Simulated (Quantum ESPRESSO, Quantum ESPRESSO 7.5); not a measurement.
## 1T-PtSe2, 2 layers, AA stacking, stepped through the share of short-range exact exchange

What law, if any, do the results for 1T-PtSe2, 2 layers, AA stacking follow against the share of short-range exact exchange?

Main program and level: Quantum ESPRESSO 7.5; plane-wave DFT, PBE, SG15 norm-conserving pseudopotentials (geometry by pw.x at PBE-D3(BJ), GBRV ultrasoft).

**1. Starting point**

The cell holds 6 atoms: 4 Se and 2 Pt. Cell: a = 3.750 Å, b = 3.750 Å, c = 22.735 Å, α = 90.0°, β = 90.0°, γ = 120.0°. It derives from PtSe2. Vacuum lies along c.

Structure file:

```cif
data_structure
_symmetry_space_group_name_H-M 'P 1'
_symmetry_Int_Tables_number 1
_cell_length_a 3.7500
_cell_length_b 3.7500
_cell_length_c 22.7354
_cell_angle_alpha 90.000
_cell_angle_beta 90.000
_cell_angle_gamma 120.000
_cell_volume 276.88
loop_
_atom_site_label
_atom_site_type_symbol
_atom_site_fract_x
_atom_site_fract_y
_atom_site_fract_z
_atom_site_occupancy
Se1 Se 0.66667 0.33333 0.32988 1
Pt2 Pt 0.00000 0.00000 0.37975 1
Se3 Se 0.33333 0.66667 0.42963 1
Se4 Se 0.66667 0.33333 0.57037 1
Pt5 Pt 0.00000 0.00000 0.62025 1
Se6 Se 0.33333 0.66667 0.67012 1
```

Set-up: Cell and atoms are relaxed under PBE-D3(BJ) (GBRV files) and held. Screened hybrids with norm-conserving files, screening 0.106 per bohr, fixed occupations, a 9×9×1 mesh with exchange on 3×3×1 q points. Levels count from the potential in the middle of the vacuum.

**2. Variable-cell relaxation of the reference**

What the set-up leaves free in this member is relaxed.

The input, ref.relax.in:

```
&control
  prefix = 'ref.relax'
  outdir = './out'
  pseudo_dir = './pseudo'
  nstep = 80
  forc_conv_thr = 0.0004
  calculation = 'vc-relax'
  etot_conv_thr = 1e-06
/
&system
  ibrav = 0
  nat = 6
  ntyp = 2
  ecutwfc = 50
  ecutrho = 250
  vdw_corr = 'grimme-d3'
  dftd3_version = 4
  occupations = 'smearing'
  smearing = 'fd'
  degauss = 0.004
/
&electrons
  conv_thr = 1e-09
  mixing_beta = 0.4
  electron_maxstep = 120
  mixing_mode = 'plain'
/
&ions
/
&cell
  cell_dofree = '2Dxy'
  press_conv_thr = 0.3
/
ATOMIC_SPECIES
  Se  78.9710  se_pbe_v1.uspp.F.UPF
  Pt  195.0840  pt_pbe_v1.4.uspp.F.UPF
CELL_PARAMETERS angstrom
  3.75000000000000 0.00000000000000 0.00000000000000
  -1.87500000000000 3.24759526419164 0.00000000000000
  0.00000000000000 0.00000000000000 22.73543559098793
ATOMIC_POSITIONS crystal
  Se  0.666666666700 0.333333333300 0.329881517774
  Pt  0.000000000000 0.000000000000 0.379753396991
  Se  0.333333333300 0.666666666700 0.429625276208
  Se  0.666666666700 0.333333333300 0.570374723792
  Pt  0.000000000000 0.000000000000 0.620246603009
  Se  0.333333333300 0.666666666700 0.670118482226
K_POINTS automatic
  12 12 1 0 0 0
```

The run is started by

```sh
OMP_NUM_THREADS=1 mpirun -n 8 pw.x -nk 8 -in ref.relax.in > ref.relax.out
```

Log:

```text
Program PWSCF v.7.5 starts
[citation notice left out]

     Parallel version (MPI & OpenMP), running on       8 processor cores
     Number of MPI processes:                 8
     Threads/MPI process:                     1

     MPI processes distributed on     1 nodes
[...]
Current dimensions of program PWSCF are:
     Max number of different atomic species (ntypx) = 10
     Max number of k-points (npk) =  40000
     Max angular momentum in pseudopotentials (lmaxx) =  4
     Message from routine setup:
     using ibrav=0 with symmetry is DISCOURAGED, use correct ibrav instead

     K-points division:     npool     =       8
     Subspace diagonalization in iterative solution of the eigenvalue problem:
     a serial algorithm will be used

     G-vector sticks info
     --------------------
     sticks:   dense  smooth     PW     G-vecs:    dense   smooth      PW
     Sum         859     685    199               124639    89113   14211

     Using Slab Decomposition

     bravais-lattice index     =            0
     lattice parameter (alat)  =       7.0865  a.u.
     unit-cell volume          =    1868.4998 (a.u.)^3
     number of atoms/cell      =            6
     number of atomic types    =            2
     number of electrons       =        56.00
     number of Kohn-Sham states=           34
     kinetic-energy cutoff     =      50.0000  Ry
     charge density cutoff     =     250.0000  Ry
     scf convergence threshold =      1.0E-09
     mixing beta               =       0.4000
     number of iterations used =            8  plain     mixing
     energy convergence thresh.=      1.0E-06
     force convergence thresh. =      4.0E-04
     press convergence thresh. =      3.0E-01
     Exchange-correlation=  SLA  PW   PBX  PBC
                           (   1   4   3   4   0   0   0)
     nstep                     =           80

     celldm(1)=   7.086473  celldm(2)=   0.000000  celldm(3)=   0.000000
     celldm(4)=   0.000000  celldm(5)=   0.000000  celldm(6)=   0.000000

     crystal axes: (cart. coord. in units of alat)
               a(1) = (   1.000000   0.000000   0.000000 )
               a(2) = (  -0.500000   0.866025   0.000000 )
               a(3) = (   0.000000   0.000000   6.062783 )

     reciprocal axes: (cart. coord. in units 2 pi/alat)
               b(1) = (  1.000000  0.577350 -0.000000 )
               b(2) = (  0.000000  1.154701  0.000000 )
               b(3) = (  0.000000 -0.000000  0.164941 )

     PseudoPot. # 1 for Se read from file:
     ./pseudo/se_pbe_v1.uspp.F.UPF
     Pseudo is Ultrasoft + core correction, Zval =  6.0
     Generated by new atomic code, or converted to UPF format
     Using radial grid of  877 points,  6 beta functions with:
                l(1) =   0
                l(2) =   0
                l(3) =   1
                l(4) =   1
                l(5) =   2
                l(6) =   2
     Q(r) pseudized with  8 coefficients,  rinner =    1.300   1.300   1.300
                                                       1.300   1.300

     PseudoPot. # 2 for Pt read from file:
     ./pseudo/pt_pbe_v1.4.uspp.F.UPF
     Pseudo is Ultrasoft + core correction, Zval = 16.0
     Generated by new atomic code, or converted to UPF format
     Using radial grid of  985 points,  6 beta functions with:
                l(1) =   0
                l(2) =   0
                l(3) =   1
                l(4) =   1
                l(5) =   2
                l(6) =   2
     Q(r) pseudized with  8 coefficients,  rinner =    1.300   1.300   1.300
                                                       1.300   1.300

     atomic species   valence    mass     pseudopotential
     Se                6.00    78.97100     Se( 1.00)
     Pt               16.00   195.08400     Pt( 1.00)

     12 Sym. Ops., with inversion, found

   Cartesian axes

     site n.     atom                  positions (alat units)
         1        Se     tau(   1) = (   0.5000000   0.2886751   2.0000000  )
         2        Pt     tau(   2) = (   0.0000000   0.0000000   2.3023624  )
         3        Se     tau(   3) = (  -0.0000000   0.5773503   2.6047247  )
         4        Se     tau(   4) = (   0.5000000   0.2886751   3.4580581  )
         5        Pt     tau(   5) = (   0.0000000   0.0000000   3.7604205  )
         6        Se     tau(   6) = (  -0.0000000   0.5773503   4.0627828  )

     --------------------------------------------
     DFT-D3 Dispersion Correction (3-body terms):
     --------------------------------------------
       Reference C6 values for interpolation:

         atom   Coordination number   C6
         Se         0.000           427.35
         Se         0.990           427.57
         Se         1.981           421.05
         Pt         0.000           782.29
         Pt         1.919           692.72
         Pt         6.667           673.75

       Values used:

         atom   Coordination number  R0_AB[au]  C6      C8
         Se         3.897            3.332    421.05  29958.36
         Pt         6.070            3.168    673.75  70061.90
         Se         3.969            3.332    421.05  29958.36
         Se         3.969            3.332    421.05  29958.36
         Pt         6.070            3.168    673.75  70061.90
         Se         3.897            3.332    421.05  29958.36

         Molecular C6 ( Ry / a.u.^6 ) =     17931.24

     number of k points=    19  Fermi-Dirac smearing, width (Ry)=  0.0040
                       cart. coord. in units 2pi/alat
        k(    1) = (   0.0000000   0.0000000   0.0000000), wk =   0.0138889
        k(    2) = (   0.0000000   0.0962250   0.0000000), wk =   0.0833333
        k(    3) = (   0.0000000   0.1924501   0.0000000), wk =   0.0833333
        k(    4) = (   0.0000000   0.2886751   0.0000000), wk =   0.0833333
        k(    5) = (   0.0000000   0.3849002   0.0000000), wk =   0.0833333
        k(    6) = (   0.0000000   0.4811252   0.0000000), wk =   0.0833333
        k(    7) = (   0.0000000  -0.5773503   0.0000000), wk =   0.0416667
        k(    8) = (   0.0833333   0.1443376   0.0000000), wk =   0.0833333
        k(    9) = (   0.0833333   0.2405626   0.0000000), wk =   0.1666667
        k(   10) = (   0.0833333   0.3367877   0.0000000), wk =   0.1666667
[...]
k(   19) = (   0.3333333   0.5773503   0.0000000), wk =   0.0277778

     Dense  grid:   124639 G-vectors     FFT dimensions: (  36,  36, 225)

     Smooth grid:    89113 G-vectors     FFT dimensions: (  32,  32, 200)

     Estimated max dynamical RAM per process >     170.61 MB

[...]
total energy              =    -596.11749272 Ry
     estimated scf accuracy    <       0.00079552 Ry

[...]
iteration #  9     ecut=    50.00 Ry     beta= 0.40
[...]
negative rho (up, down):  3.540E-01 0.000E+00

[...]
End of self-consistent calculation

[...]
the Fermi energy is     1.9288 ev

!    total energy              =    -596.11763361 Ry
     estimated scf accuracy    <          3.7E-10 Ry
     smearing contrib. (-TS)   =      -0.00003578 Ry
     internal energy E=F+TS    =    -596.11759783 Ry

     The total energy is F=E-TS. E is the sum of the following terms:
     one-electron contribution =   -2194.16724701 Ry
     hartree contribution      =    1109.25209178 Ry
     xc contribution           =    -232.52765187 Ry
     ewald contribution        =     721.47392972 Ry
     DFT-D3 Dispersion         =      -0.14872045 Ry

     convergence has been achieved in   9 iterations

     negative rho (up, down):  3.540E-01 0.000E+00

     Forces acting on atoms (cartesian axes, Ry/au):

     atom    1 type  1   force =    -0.00000000   -0.00000000   -0.02001326
     atom    2 type  2   force =    -0.00000000   -0.00000000    0.00275800
     atom    3 type  1   force =     0.00000000    0.00000000    0.02424331
     atom    4 type  1   force =    -0.00000000    0.00000000   -0.02424331
     atom    5 type  2   force =     0.00000000    0.00000000   -0.00275800
     atom    6 type  1   force =    -0.00000000   -0.00000000    0.02001326

     Total force =     0.044629     Total SCF correction =     0.000133

     Computing stress (Cartesian axis) and pressure

     negative rho (up, down):  3.540E-01 0.000E+00
          total   stress  (Ry/bohr**3)                   (kbar)     P=       -0.63
  -0.00004002  -0.00000000   0.00000000           -5.89       -0.00        0.00
   0.00000000  -0.00004002   0.00000000            0.00       -5.89        0.00
  -0.00000000  -0.00000000   0.00006709           -0.00       -0.00        9.87

     Energy error            =      1.4E-02 Ry
     Gradient error          =      2.4E-02 Ry/Bohr
     Cell gradient error     =      5.9E+00 kbar

     number of scf cycles    =   3
     number of bfgs steps    =   2

     enthalpy           old  =    -596.1040662408 Ry
     enthalpy           new  =    -596.1176336054 Ry

     CASE: enthalpy          _new < enthalpy          _old

     new trust radius        =       0.0664830860 bohr
     new conv_thr            =       0.0000000006 Ry

     new unit-cell volume =   1919.93747 a.u.^3 (   284.50538 Ang^3 )
     density =      4.12093 g/cm^3

CELL_PARAMETERS (angstrom)
   3.801266222  -0.000000000   0.000000000
  -1.900633111   3.291993115   0.000000000
   0.000000000   0.000000000  22.735435591

ATOMIC_POSITIONS (crystal)
Se               0.6666666667        0.3333333333        0.3245757377
Pt              -0.0000000000       -0.0000000000        0.3802102334
Se               0.3333333333        0.6666666667        0.4352551837
Se               0.6666666667        0.3333333333        0.5647448163
Pt               0.0000000000        0.0000000000        0.6197897666
Se               0.3333333333        0.6666666667        0.6754242623

[...]
NEW-OLD atomic charge density approx. for the potential
     New effective cutoffs (rho, wfc):  249.49   49.96

     negative rho (up, down):  3.538E-01 0.000E+00

     total cpu time spent up to now is       76.6 secs

     per-process dynamical memory:   123.1 Mb

[...]
!    total energy              =    -596.12127046 Ry
[...]
Total force =     0.015440     Total SCF correction =     0.000027
[...]
number of bfgs steps    =   3
[...]
new trust radius        =       0.0456566911 bohr
[...]
!    total energy              =    -596.12316018 Ry
[...]
Total force =     0.005458     Total SCF correction =     0.000022
[...]
number of bfgs steps    =   4
[...]
new trust radius        =       0.0502223602 bohr
[...]
!    total energy              =    -596.12529281 Ry
[...]
Total force =     0.009644     Total SCF correction =     0.000024
[...]
number of bfgs steps    =   5
[...]
new trust radius        =       0.0753335402 bohr
[...]
!    total energy              =    -596.12995134 Ry
[...]
Total force =     0.013882     Total SCF correction =     0.000061
[...]
number of bfgs steps    =  17
[...]
new trust radius        =       0.1223851449 bohr
[...]
Self-consistent Calculation

     iteration #  1     ecut=    50.00 Ry     beta= 0.40
     Davidson diagonalization with overlap
     ethr =  1.00E-06,  avg # of iterations = 12.6

     negative rho (up, down):  3.471E-01 0.000E+00

     total cpu time spent up to now is      435.0 secs

     total energy              =    -596.11718282 Ry
     estimated scf accuracy    <       0.03055246 Ry

[...]
iteration # 11     ecut=    50.00 Ry     beta= 0.40
[...]
negative rho (up, down):  3.473E-01 0.000E+00

[...]
End of self-consistent calculation

          k = 0.0000 0.0000 0.0000 ( 11023 PWs)   bands (ev):

   -51.4893 -51.4893 -51.4893 -51.4893 -51.4124 -51.4124 -13.1660 -12.6930
   -11.2985 -10.6756  -4.3934  -3.9621  -3.9621  -3.9205  -3.9205  -3.3595
    -1.6285  -1.6285  -1.6067  -1.6067  -0.2983   0.1184   0.2686   0.9371
     0.9371   1.2467   1.2467   1.9385   3.8891   3.8891   4.4172   4.4172
     5.8991   6.1289

          k =-0.0000 0.0964 0.0000 ( 11021 PWs)   bands (ev):

   -51.4901 -51.4901 -51.4895 -51.4895 -51.4123 -51.4123 -13.0918 -12.6198
   -11.2904 -10.6981  -4.3692  -3.9663  -3.9197  -3.9011  -3.8710  -3.2750
    -1.7518  -1.7033  -1.6966  -1.6575  -0.3754  -0.2247   0.2653   0.8819
     0.9382   1.1579   1.2554   2.1865   3.4703   3.7582   3.9326   4.3344
     6.1329   6.3880

          k =-0.0000 0.1929 0.0000 ( 11102 PWs)   bands (ev):

   -51.4921 -51.4921 -51.4900 -51.4900 -51.4120 -51.4120 -12.8778 -12.4105
   -11.2684 -10.7618  -4.3468  -3.9373  -3.8060  -3.7572  -3.7380  -3.1110
    -2.1853  -2.0469  -1.8371  -1.7650  -0.7900  -0.6930   0.4475   0.8467
     0.8540   1.1033   1.2015   1.8428   3.0341   3.3478   3.5305   4.1755
     6.5682   6.7324

          k =-0.0000 0.2893 0.0000 ( 11136 PWs)   bands (ev):

   -51.4949 -51.4949 -51.4907 -51.4907 -51.4116 -51.4116 -12.5520 -12.0988
   -11.2379 -10.8566  -4.3443  -3.8874  -3.6670  -3.5700  -3.4666  -3.2595
    -2.7506  -2.3701  -1.9208  -1.8191  -1.0542  -0.9468   0.3397   0.5344
     0.5625   0.8393   0.9385   1.4772   2.4316   3.4212   3.5360   4.1191
     6.5697   7.0445

          k =-0.0000 0.3857 0.0000 ( 11142 PWs)   bands (ev):

   -51.4977 -51.4977 -51.4914 -51.4914 -51.4112 -51.4112 -12.1692 -11.7494
   -11.2055 -10.9674  -4.4977  -4.1272  -3.7173  -3.5699  -3.4401  -3.1502
    -2.8146  -2.2228  -1.8271  -1.7051  -1.1729  -0.9777  -0.4376   0.0643
     0.0839   0.2741   0.4553   1.2271   2.6817   3.4433   3.6300   4.1939
     6.4253   6.6005

          k =-0.0000 0.4822 0.0000 ( 11166 PWs)   bands (ev):

   -51.4997 -51.4997 -51.4919 -51.4919 -51.4109 -51.4109 -11.8210 -11.4653
   -11.1823 -11.0725  -4.9097  -4.6433  -3.5753  -3.5381  -3.3847  -2.8215
    -2.5533  -2.1019  -1.5176  -1.3911  -1.2226  -0.9439  -0.8226  -0.6723
    -0.4773  -0.1977  -0.1183   0.7855   3.1242   3.5003   3.7570   4.2968
     6.2457   6.4778

[...]
the Fermi energy is     2.3074 ev

!    total energy              =    -596.13018462 Ry
     estimated scf accuracy    <          1.1E-10 Ry
     smearing contrib. (-TS)   =      -0.00034136 Ry
[key lines of the parts left out:]
convergence has been achieved in  11 iterations
```

Elapsed: 9.7 min, on 8 MPI ranks of Arm Neoverse V2, shared host; peak memory 1.6 GiB; 78 min of CPU time.

The steps of the relaxation (22 of 24):

```tsv
step	energy less that of the first step (eV)	largest force (eV/Å)	volume (Å³)
1	0.0000	2.1475	276.88
2	-0.3895	1.3256	281.39
3	-0.5741	0.6233	284.34
4	-0.6236	0.2438	284.51
5	-0.6493	0.0676	282.87
6	-0.6783	0.1582	279.63
8	-0.7126	0.1071	271.60
9	-0.7136	0.0576	271.38
10	-0.7140	0.0478	271.50
11	-0.7146	0.0745	271.67
12	-0.7153	0.0934	271.82
13	-0.7167	0.1130	272.00
14	-0.7188	0.1343	272.24
15	-0.7222	0.1582	272.57
16	-0.7271	0.1838	273.03
17	-0.7340	0.2066	273.69
19	-0.7449	0.1465	275.70
20	-0.7468	0.1124	275.52
21	-0.7487	0.0090	275.04
22	-0.7488	0.0033	274.87
23	-0.7488	0.0015	274.86
24	-0.7485	0.0023	274.86
```

```tsv
cell as run	before	after	change
a (Å)	3.750	3.736	-0.4 %
b (Å)	3.750	3.736	-0.4 %
```

The atoms that moved most (Å, along periodic axes as changes of fractional coordinates times the final cell, across vacuum about the mean position):

```tsv
atom	dx	dy	dz	length
Se3	0.000	0.000	0.409	0.409
Se4	0.000	0.000	-0.409	0.409
Pt5	0.000	0.000	-0.255	0.255
Pt2	0.000	0.000	0.255	0.255
Se1	0.000	0.000	0.070	0.070
Se6	0.000	0.000	-0.070	0.070
```

 The last row is no step: it is a fresh SCF in the final cell with a new plane-wave basis, +0 meV from the row before.

This step gave:

```
free energy             : -8110.7679 eV
energy at zero smearing : -8110.7657 eV
Fermi energy            : 2.312 eV
```

[end of part 1 of 3]

[Logs are printed without paths, hosts, clocks, repeated set-up lines and the standing remarks that a program may print on its own settings, such as how far it seeks lower states.]

[Hosts, paths, dates, database ids (printed as entryN), source tags and the programs' standing remarks are cut or masked in the printed files.]

[Maps of the electrostatic potential energy from the unnamed code leave out the sawtooth potential of an applied field or a dipole correction, so their vacuum need not be flat; planar profiles and work functions include it.]
